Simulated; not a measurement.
# Simulated STM of Nb(211)

Wanted: filled- and empty-state images of Nb(211).

Main program and level: unnamed code; plane-wave DFT, PBE, built-in PAW, in the first sound run; inputs show where later runs differ.

This is a report of a sequence of runs, with most program output left out.

## Step 1: Set-up

The cell holds 7 atoms: 7 Nb. Cell: a = 2.858 Å, b = 4.667 Å, c = 25.083 Å, α = 90.0°, β = 90.0°, γ = 90.0°. Vacuum lies along c.

As a file:

```cif
data_structure
_symmetry_space_group_name_H-M 'P 1'
_symmetry_Int_Tables_number 1
_cell_length_a 2.8579
_cell_length_b 4.6669
_cell_length_c 25.0833
_cell_angle_alpha 90.000
_cell_angle_beta 90.000
_cell_angle_gamma 90.000
_cell_volume 334.55
loop_
_atom_site_label
_atom_site_type_symbol
_atom_site_fract_x
_atom_site_fract_y
_atom_site_fract_z
_atom_site_occupancy
Nb1 Nb 0.00000 0.50000 0.33887 1
Nb2 Nb 0.33333 0.00000 0.39258 1
Nb3 Nb 0.66667 0.50000 0.44629 1
Nb4 Nb 0.00000 0.00000 0.50000 1
Nb5 Nb 0.33333 0.50000 0.55371 1
Nb6 Nb 0.66667 0.00000 0.60742 1
Nb7 Nb 0.00000 0.50000 0.66113 1
```

## Step 2: Relaxing the slab

The structure is relaxed first, because levels and dipoles at a surface follow the positions of the outer atoms.

File input.yaml:

```yaml
crystal:
  lattice:
    - [2.85788383, 0.0, 0.0]
    - [0.0, 4.66690476, 0.0]
    - [0.0, 0.0, 25.0833161512]
  atoms:
    - { symbol: Nb, position: [0.0, 0.5, 0.338870664] }
    - { symbol: Nb, position: [0.33333333, 0.0, 0.3925804427] }
    - { symbol: Nb, position: [0.66666667, 0.5, 0.4462902213] }
    - { symbol: Nb, position: [0.0, 0.0, 0.5] }
    - { symbol: Nb, position: [0.33333333, 0.5, 0.5537097787] }
    - { symbol: Nb, position: [0.66666667, 0.0, 0.6074195573] }
    - { symbol: Nb, position: [0.0, 0.5, 0.661129336] }
kpoints:
  mp_grid: { grid: [10, 6, 1] }
hamiltonian:
  xc: pbe
scf:
  occupations: { method: fermi_dirac, width: 0.1 }
  convergence: { dr2_threshold: 1.0e-08 }
efield:
  axis: 3
  dipole_correction: true
  ramp_position: 0.97
  ramp_width: 0.06
relax:
  f_tol: 0.015
  max_steps: 90
  constraints: [{ sites: [0, 1] }]
output:
  write_potential: true
  write_density: true
  volumetric_format: npy
```

Run with:

```console
dft run input.yaml --threads 4 --pin off --max-ram 6144MiB --backend cpu --events-out ev --progress --plain --runs-dir out
```

It took 52 s on 4 threads of Arm Neoverse V2, shared host; peak memory 0.87 GiB; 3.4 min of CPU time.

Relaxation path:

| step | energy less that of the first step (eV) | largest force component (eV/Å) |
| --- | --- | --- |
| 1 | 0.0000 | 0.9736 |
| 2 | -0.0532 | 0.6872 |
| 3 | -0.1245 | 0.1001 |
| 4 | -0.1298 | 0.0171 |
| 5 | -0.1300 | 0.0283 |
| 6 | -0.1305 | 0.0053 |

Forces are held to the 2 operations that the run works with; a distortion that breaks them can't arise in this run.

The atoms that moved most (Å):

| atom | dx | dy | dz | length |
| --- | --- | --- | --- | --- |
| Nb7 | 0.184 | 0.000 | -0.217 | 0.285 |
| Nb6 | 0.104 | 0.000 | -0.050 | 0.116 |
| Nb3 | 0.026 | 0.000 | -0.105 | 0.108 |
| Nb5 | 0.096 | 0.000 | -0.035 | 0.102 |
| Nb4 | 0.054 | 0.000 | -0.048 | 0.072 |

Numbers from this step:

| Item | Value |
| --- | --- |
| energy at zero smearing | -31861.9296 eV |
| work function, upper face | 3.788 eV |
| work function, lower face | 3.654 eV |
| dipole along the normal | -0.009866 e·Å |
| step between the vacuum levels | 0.1339 eV |

The relaxation took 6 steps and lowered the energy by 0.13 eV; the largest force on the free atoms ends at 0.0053 eV/Å.

The work function of the upper face is 3.79 eV.

## Step 3: Images and spectra

This step: plane-wave DFT, PBE, built-in PAW; Tersoff-Hamann images.

In the Tersoff-Hamann model the current follows the density of the states between the Fermi level and the bias, at the tip's place. That density is a faint tail, so the mesh is dense, empty bands are added and converged tightly, and narrow windows give the spectrum.

File input.yaml:

```yaml
crystal:
  lattice:
    - [2.85788383, 0.0, 0.0]
    - [0.0, 4.66690476, 0.0]
    - [0.0, 0.0, 25.0833161512]
  atoms:
    - { symbol: Nb, position: [0.0, 0.5, 0.338870664] }
    - { symbol: Nb, position: [0.33333333, 0.0, 0.3925804427] }
    - { symbol: Nb, position: [0.6758741818, 0.5, 0.4420985161] }
    - { symbol: Nb, position: [0.0187855631, 0.0, 0.4980850713] }
    - { symbol: Nb, position: [0.3670571065, 0.5, 0.5523338597] }
    - { symbol: Nb, position: [0.703117797, 0.0, 0.605415738] }
    - { symbol: Nb, position: [0.0642146678, 0.5, 0.652462036] }
kpoints:
  mp_grid: { grid: [20, 14, 1] }
hamiltonian:
  xc: pbe
scf:
  occupations: { method: fermi_dirac, width: 0.05 }
  convergence: { dr2_threshold: 1.0e-09 }
  n_extra_bands: 17
efield:
  axis: 3
  dipole_correction: true
  ramp_position: 0.97
  ramp_width: 0.06
output:
  band_densities:
    - { e_range: [-0.1, 0] }
    - { e_range: [-0.5, 0] }
    - { e_range: [-1.0, 0] }
    - { e_range: [0, 0.1] }
    - { e_range: [0, 0.5] }
    - { e_range: [0, 1.0] }
    - { e_range: [-2.0, -1.8] }
    - { e_range: [-1.8, -1.6] }
    - { e_range: [-1.6, -1.4] }
    - { e_range: [-1.4, -1.2] }
    - { e_range: [-1.2, -1.0] }
    - { e_range: [-1.0, -0.8] }
    - { e_range: [-0.8, -0.6] }
    - { e_range: [-0.6, -0.4] }
    - { e_range: [-0.4, -0.2] }
    - { e_range: [-0.2, 0.0] }
    - { e_range: [0.0, 0.2] }
    - { e_range: [0.2, 0.4] }
    - { e_range: [0.4, 0.6] }
    - { e_range: [0.6, 0.8] }
    - { e_range: [0.8, 1.0] }
    - { e_range: [1.0, 1.2] }
    - { e_range: [1.2, 1.4] }
    - { e_range: [1.4, 1.6] }
    - { e_range: [1.6, 1.8] }
    - { e_range: [1.8, 2.0] }
  band_residual_tolerance: 0.0001
  dos: { projected: true, e_range: [-5, 4] }
  write_potential: true
  write_density: true
  volumetric_format: npy
```

The job ended after 61 s (4 threads; peak memory 2.1 GiB; 4 min of CPU time).

Numbers from this step:

```
energy at zero smearing        : -31861.9182 eV
work function, upper face      : 3.769 eV
work function, lower face      : 3.625 eV
dipole along the normal        : -0.01059 e·Å
decay constant at -0.1 V       : 1.027 Å⁻¹
decay constant at -0.5 V       : 1.047 Å⁻¹
decay constant at -1 V         : 1.058 Å⁻¹
decay constant at +0.1 V       : 0.9679 Å⁻¹
decay constant at +0.5 V       : 0.9617 Å⁻¹
decay constant at +1 V         : 0.9345 Å⁻¹
step between the vacuum levels : 0.1437 eV
```

Tip height over the top atom over a1 and a2. Constant current at the density 7.510e-04 e/Å^3, sample bias +0.5 V.

Values in Å, 12 rows by 16 columns, each cell a mean:
```
2.70 2.69 2.69 2.68 2.69 2.69 2.70 2.71 2.73 2.73 2.74 2.74 2.74 2.74 2.73 2.72
2.81 2.80 2.80 2.79 2.80 2.80 2.81 2.82 2.83 2.84 2.85 2.85 2.85 2.84 2.83 2.82
2.94 2.93 2.93 2.93 2.93 2.94 2.94 2.95 2.96 2.97 2.97 2.98 2.97 2.97 2.96 2.95
3.08 3.07 3.07 3.06 3.07 3.07 3.08 3.09 3.10 3.10 3.11 3.11 3.11 3.10 3.09 3.09
3.15 3.14 3.14 3.14 3.14 3.15 3.15 3.16 3.17 3.17 3.18 3.18 3.18 3.17 3.17 3.16
3.18 3.18 3.17 3.17 3.17 3.18 3.19 3.19 3.20 3.21 3.21 3.21 3.21 3.20 3.20 3.19
3.16 3.16 3.15 3.15 3.15 3.16 3.16 3.17 3.18 3.19 3.19 3.19 3.19 3.18 3.18 3.17
3.09 3.09 3.08 3.08 3.08 3.09 3.10 3.11 3.11 3.12 3.12 3.12 3.12 3.12 3.11 3.10
2.99 2.98 2.98 2.98 2.98 2.99 2.99 3.00 3.01 3.02 3.02 3.02 3.02 3.02 3.01 3.00
2.84 2.83 2.82 2.82 2.82 2.83 2.84 2.85 2.86 2.87 2.87 2.87 2.87 2.87 2.86 2.85
2.72 2.71 2.71 2.70 2.71 2.71 2.72 2.73 2.75 2.75 2.76 2.76 2.76 2.76 2.75 2.74
2.67 2.66 2.65 2.64 2.65 2.65 2.66 2.67 2.68 2.69 2.70 2.70 2.70 2.70 2.69 2.68
```
Columns: a1 from 0 to 0.95; rows upwards: a2 from 0 to 0.938.

Tip height over the top atom over a1 and a2. Constant current at the density 1.605e-05 e/Å^3, sample bias +0.5 V.

Values in Å, 12 rows by 16 columns, each cell a mean:
```
4.91 4.91 4.91 4.91 4.91 4.91 4.91 4.91 4.92 4.92 4.92 4.92 4.92 4.92 4.91 4.91
4.94 4.94 4.94 4.94 4.94 4.94 4.95 4.95 4.95 4.95 4.95 4.95 4.95 4.95 4.95 4.95
4.99 4.99 4.99 4.99 4.99 4.99 4.99 4.99 4.99 4.99 4.99 4.99 4.99 4.99 4.99 4.99
5.04 5.03 5.03 5.03 5.03 5.04 5.04 5.04 5.04 5.04 5.04 5.04 5.04 5.04 5.04 5.04
5.06 5.06 5.06 5.06 5.06 5.06 5.07 5.07 5.07 5.07 5.07 5.07 5.07 5.07 5.07 5.06
5.08 5.07 5.07 5.07 5.07 5.08 5.08 5.08 5.08 5.08 5.08 5.08 5.08 5.08 5.08 5.08
5.07 5.07 5.07 5.07 5.07 5.07 5.07 5.07 5.07 5.07 5.07 5.07 5.07 5.07 5.07 5.07
5.04 5.04 5.04 5.04 5.04 5.04 5.04 5.04 5.05 5.05 5.05 5.05 5.05 5.05 5.04 5.04
5.00 5.00 5.00 5.00 5.00 5.00 5.01 5.01 5.01 5.01 5.01 5.01 5.01 5.01 5.01 5.01
4.95 4.95 4.95 4.95 4.95 4.95 4.95 4.96 4.96 4.96 4.96 4.96 4.96 4.96 4.96 4.95
4.92 4.92 4.92 4.92 4.92 4.92 4.92 4.92 4.92 4.92 4.92 4.92 4.92 4.92 4.92 4.92
4.90 4.90 4.90 4.90 4.90 4.90 4.90 4.90 4.90 4.90 4.91 4.90 4.90 4.90 4.90 4.90
```
Columns: a1 from 0 to 0.95; rows upwards: a2 from 0 to 0.938.

Tip height over the top atom over a1 and a2. Constant current at the density 2.317e-06 e/Å^3, sample bias -0.1 V.

Values in Å, 12 rows by 16 columns, each cell a mean:
```
4.88 4.88 4.88 4.88 4.88 4.88 4.88 4.89 4.89 4.89 4.89 4.89 4.89 4.89 4.89 4.89
4.93 4.93 4.92 4.92 4.92 4.93 4.93 4.93 4.93 4.93 4.94 4.94 4.94 4.93 4.93 4.93
4.98 4.98 4.98 4.98 4.98 4.98 4.98 4.99 4.99 4.99 4.99 4.99 4.99 4.99 4.99 4.99
5.04 5.04 5.04 5.04 5.04 5.04 5.04 5.05 5.05 5.05 5.05 5.05 5.05 5.05 5.05 5.05
5.08 5.08 5.08 5.08 5.08 5.08 5.08 5.08 5.08 5.09 5.09 5.09 5.09 5.09 5.08 5.08
5.09 5.09 5.09 5.09 5.09 5.09 5.09 5.10 5.10 5.10 5.10 5.10 5.10 5.10 5.10 5.10
5.08 5.08 5.08 5.08 5.08 5.08 5.08 5.09 5.09 5.09 5.09 5.09 5.09 5.09 5.09 5.09
5.05 5.05 5.05 5.05 5.05 5.05 5.05 5.05 5.06 5.06 5.06 5.06 5.06 5.06 5.06 5.06
5.01 5.00 5.00 5.00 5.00 5.00 5.01 5.01 5.01 5.01 5.01 5.01 5.01 5.01 5.01 5.01
4.94 4.94 4.94 4.94 4.94 4.94 4.94 4.94 4.94 4.95 4.95 4.95 4.95 4.95 4.94 4.94
4.89 4.89 4.89 4.89 4.89 4.89 4.89 4.89 4.90 4.90 4.90 4.90 4.90 4.90 4.90 4.89
4.87 4.86 4.86 4.86 4.86 4.86 4.87 4.87 4.87 4.87 4.87 4.87 4.87 4.87 4.87 4.87
```
Columns: a1 from 0 to 0.95; rows upwards: a2 from 0 to 0.938.

Tip height over the top atom over a1 and a2. Constant current at the density 6.209e-06 e/Å^3, sample bias -0.5 V.

Values in Å, 12 rows by 16 columns, each cell a mean:
```
4.89 4.89 4.89 4.89 4.89 4.89 4.90 4.90 4.90 4.90 4.90 4.90 4.90 4.90 4.90 4.89
4.93 4.93 4.93 4.93 4.93 4.93 4.94 4.94 4.94 4.94 4.94 4.94 4.94 4.94 4.94 4.93
4.99 4.98 4.98 4.98 4.98 4.99 4.99 4.99 4.99 4.99 4.99 4.99 4.99 4.99 4.99 4.99
5.04 5.04 5.04 5.04 5.04 5.04 5.04 5.04 5.05 5.05 5.05 5.05 5.05 5.05 5.04 5.04
5.07 5.07 5.07 5.07 5.07 5.07 5.08 5.08 5.08 5.08 5.08 5.08 5.08 5.08 5.08 5.07
5.09 5.09 5.09 5.09 5.09 5.09 5.09 5.09 5.09 5.09 5.09 5.09 5.09 5.09 5.09 5.09
5.08 5.08 5.08 5.08 5.08 5.08 5.08 5.08 5.08 5.08 5.08 5.08 5.08 5.08 5.08 5.08
5.05 5.05 5.05 5.05 5.05 5.05 5.05 5.05 5.05 5.05 5.05 5.05 5.05 5.05 5.05 5.05
5.01 5.00 5.00 5.00 5.00 5.01 5.01 5.01 5.01 5.01 5.01 5.01 5.01 5.01 5.01 5.01
4.94 4.94 4.94 4.94 4.94 4.94 4.95 4.95 4.95 4.95 4.95 4.95 4.95 4.95 4.95 4.94
4.90 4.90 4.90 4.90 4.90 4.90 4.90 4.90 4.91 4.91 4.91 4.91 4.91 4.90 4.90 4.90
4.88 4.88 4.88 4.88 4.88 4.88 4.88 4.88 4.88 4.88 4.88 4.88 4.88 4.88 4.88 4.88
```
Columns: a1 from 0 to 0.95; rows upwards: a2 from 0 to 0.938.

Density over a1 and a2. Constant height 5 Å over the top atom, sample bias +1 V.

Values in units of 1e-5 e/Å³, 12 rows by 16 columns, each cell a mean:
```
3.3 3.3 3.3 3.3 3.3 3.3 3.3 3.3 3.3 3.3 3.3 3.3 3.3 3.3 3.3 3.3
3.5 3.5 3.5 3.5 3.5 3.5 3.5 3.5 3.5 3.5 3.5 3.5 3.5 3.5 3.5 3.5
3.8 3.8 3.8 3.8 3.8 3.9 3.9 3.9 3.9 3.9 3.9 3.9 3.9 3.9 3.8 3.8
4.3 4.3 4.3 4.3 4.3 4.3 4.3 4.3 4.3 4.3 4.3 4.3 4.3 4.3 4.3 4.3
4.5 4.5 4.5 4.5 4.5 4.6 4.6 4.6 4.6 4.6 4.6 4.6 4.6 4.6 4.6 4.5
4.7 4.7 4.7 4.7 4.7 4.7 4.7 4.7 4.7 4.7 4.7 4.7 4.7 4.7 4.7 4.7
4.6 4.6 4.6 4.6 4.6 4.6 4.6 4.6 4.6 4.6 4.6 4.6 4.6 4.6 4.6 4.6
4.3 4.3 4.3 4.3 4.3 4.3 4.4 4.4 4.4 4.4 4.4 4.4 4.4 4.4 4.3 4.3
4.0 4.0 4.0 4.0 4.0 4.0 4.0 4.0 4.0 4.0 4.0 4.0 4.0 4.0 4.0 4.0
3.6 3.6 3.6 3.6 3.6 3.6 3.6 3.6 3.6 3.6 3.6 3.6 3.6 3.6 3.6 3.6
3.3 3.3 3.3 3.3 3.3 3.3 3.3 3.3 3.3 3.3 3.3 3.3 3.3 3.3 3.3 3.3
3.2 3.2 3.2 3.2 3.2 3.2 3.2 3.2 3.2 3.2 3.2 3.2 3.2 3.2 3.2 3.2
```
Columns: a1 from 0 to 0.95; rows upwards: a2 from 0 to 0.938.

The local density of states 4 A over the top atom by energy, zero at the Fermi level; values in e/(Å³ eV):

| energy (eV) | mean over the cell | over Nb (atom 7) |
| --- | --- | --- |
| -1.90 | 1.1e-5 | 1.2e-5 |
| -1.70 | 2.6e-5 | 1.9e-5 |
| -1.50 | 4.1e-5 | 4.0e-5 |
| -1.30 | 2.1e-5 | 2.0e-5 |
| -1.10 | 2.6e-5 | 2.6e-5 |
| -0.90 | 4.1e-5 | 4.7e-5 |
| -0.70 | 8.5e-5 | 1.1e-4 |
| -0.50 | 1.3e-4 | 1.7e-4 |
| -0.30 | 6.1e-5 | 7.8e-5 |
| -0.10 | 1.4e-4 | 2.0e-4 |
| -0.05 | 1.9e-4 | 2.6e-4 |
| 0.05 | 2.0e-4 | 2.7e-4 |
| 0.10 | 2.1e-4 | 2.8e-4 |
| 0.30 | 2.9e-4 | 3.4e-4 |
| 0.50 | 2.4e-4 | 2.9e-4 |
| 0.70 | 2.1e-4 | 2.5e-4 |
| 0.90 | 3.9e-4 | 5.5e-4 |
| 1.10 | 6.4e-4 | 8.7e-4 |
| 1.30 | 4.3e-4 | 6.4e-4 |
| 1.50 | 3.6e-4 | 5.4e-4 |
| 1.70 | 3.8e-4 | 5.4e-4 |
| 1.90 | 3.7e-4 | 5.6e-4 |

States from 0 to 0.1 eV. The planar mean of the window's density by height over the top atom:

| height over the top atom (Å) | planar mean of the window's density (e/Å³) |
| --- | --- |
| 1.50 | 0.00172 |
| 1.75 | 0.00119 |
| 2.00 | 7.9e-4 |
| 2.25 | 5.2e-4 |
| 2.50 | 3.3e-4 |
| 2.75 | 2.1e-4 |
| 3.00 | 1.3e-4 |
| 3.25 | 8.4e-5 |
| 3.50 | 5.3e-5 |
| 3.75 | 3.3e-5 |
| 4.00 | 2.0e-5 |
| 4.25 | 1.2e-5 |
| 4.50 | 7.6e-6 |
| 4.75 | 4.6e-6 |
| 5.00 | 2.8e-6 |
| 5.25 | 1.7e-6 |
| 5.50 | 1.0e-6 |
| 5.75 | 6.2e-7 |
| 6.00 | 3.7e-7 |
| 6.25 | 2.3e-7 |
| 6.50 | 1.4e-7 |
| 6.75 | 8.4e-8 |
| 7.00 | 5.1e-8 |

Projected DOS per atom over height of the atomic layer and energy from the Fermi level. Layers: Nb Nb Nb Nb Nb Nb Nb from below.

Ten even steps from '0' (0.02 states/eV) to '9' (2.44 states/eV), each cell a mean:
```
5555655
7555557
7453446
5332234
5322234
5222224
4211123
6323245
9545459
8556558
6544456
7545455
7888888
4443455
2433332
4675665
2445543
2355542
0011110
0000000
0000000
0000000
```
Columns: height of the atomic layer (Å) from 8.5 to 16.4 (not evenly spaced); rows upwards: energy from the Fermi level (eV) from -4.97 to 3.08.

Band density in the ca plane at fractional y = 0.500, with atoms of Nb within 0.2 Å of it.

Ten steps, logarithmic in the rise over the least value, from '0' (0.000 Å⁻³) to '9' (0.062 Å⁻³), each cell a mean:
```
00123468889986677655555554456898986431000000
00123467888877777665555554345787776431100000
00123467775556777775556664323567765431100000
00123567764334577765567776433467765421000000
00124567765432467655578777665577765321000000
00124577787543356554566777778888764321000000
00124579898754455555555777789988875321000000
00123589999876556555555665678999986421000000
```
Columns run along c (16.0 Å, from fractional 0.21 to 0.85 of the cell), rows up along a (2.9 Å). Atoms in or near the plane, at fractional coordinates: Nb at (0.34, 0.00), Nb at (0.44, 0.68), Nb at (0.55, 0.37), Nb at (0.65, 0.06).

Band density in the ca plane at fractional y = 0.500, with atoms of Nb within 0.2 Å of it.

Values in Å⁻³, 5 rows by 16 columns, each cell a mean:
```
0.00 0.01 0.07 0.16 0.11 0.10 0.06 0.03 0.04 0.03 0.08 0.14 0.04 0.00 0.00 0.00
0.00 0.01 0.05 0.08 0.05 0.10 0.09 0.03 0.07 0.02 0.03 0.06 0.02 0.00 0.00 0.00
0.00 0.01 0.04 0.05 0.01 0.06 0.08 0.04 0.11 0.06 0.03 0.07 0.02 0.00 0.00 0.00
0.00 0.01 0.07 0.11 0.03 0.03 0.05 0.04 0.10 0.10 0.12 0.12 0.03 0.00 0.00 0.00
0.00 0.01 0.13 0.17 0.08 0.04 0.05 0.03 0.06 0.06 0.15 0.18 0.06 0.00 0.00 0.00
```
Columns run along c (16.0 Å, from fractional 0.21 to 0.85 of the cell), rows up along a (2.9 Å). Atoms in or near the plane, at fractional coordinates: Nb at (0.34, 0.00), Nb at (0.44, 0.68), Nb at (0.55, 0.37), Nb at (0.65, 0.06).

Band density in the ca plane at fractional y = 0.500, with atoms of Nb within 0.2 Å of it.

Values in Å⁻³, 5 rows by 16 columns, each cell a mean:
```
0.00 0.01 0.12 0.28 0.19 0.17 0.10 0.06 0.08 0.06 0.14 0.24 0.07 0.01 0.00 0.00
0.00 0.01 0.07 0.15 0.08 0.17 0.17 0.06 0.12 0.04 0.06 0.11 0.04 0.01 0.00 0.00
0.00 0.01 0.07 0.09 0.03 0.11 0.14 0.09 0.22 0.10 0.07 0.11 0.03 0.01 0.00 0.00
0.00 0.02 0.11 0.20 0.05 0.06 0.08 0.06 0.18 0.19 0.20 0.21 0.05 0.01 0.00 0.00
0.00 0.02 0.22 0.28 0.15 0.07 0.08 0.05 0.12 0.12 0.26 0.31 0.10 0.01 0.00 0.00
```
Columns run along c (16.0 Å, from fractional 0.21 to 0.85 of the cell), rows up along a (2.9 Å). Atoms in or near the plane, at fractional coordinates: Nb at (0.34, 0.00), Nb at (0.44, 0.68), Nb at (0.55, 0.37), Nb at (0.65, 0.06).

By hand: a state at energy E under a flat barrier decays with κ = 0.512 √(barrier in eV) Å⁻¹. For the window at +0.1 V the mean barrier is 3.77 − (+0.05) = 3.72 eV, so κ = 0.99 Å⁻¹ for states at the zone centre; the fit gives 0.97 Å⁻¹. It is smaller, as where the barrier has not reached its full height so near the surface.

Over the biases and setpoints the corrugation runs from 0.18 to 0.79 Å.

(Part 1 of 2 ends here.)

[Logs are printed without paths, hosts, clocks, repeated set-up lines and the standing remarks that a program may print on its own settings, such as how far it seeks lower states.]

[Hosts, paths, dates, database ids (printed as entryN), source tags and the programs' standing remarks are cut or masked in the printed files.]
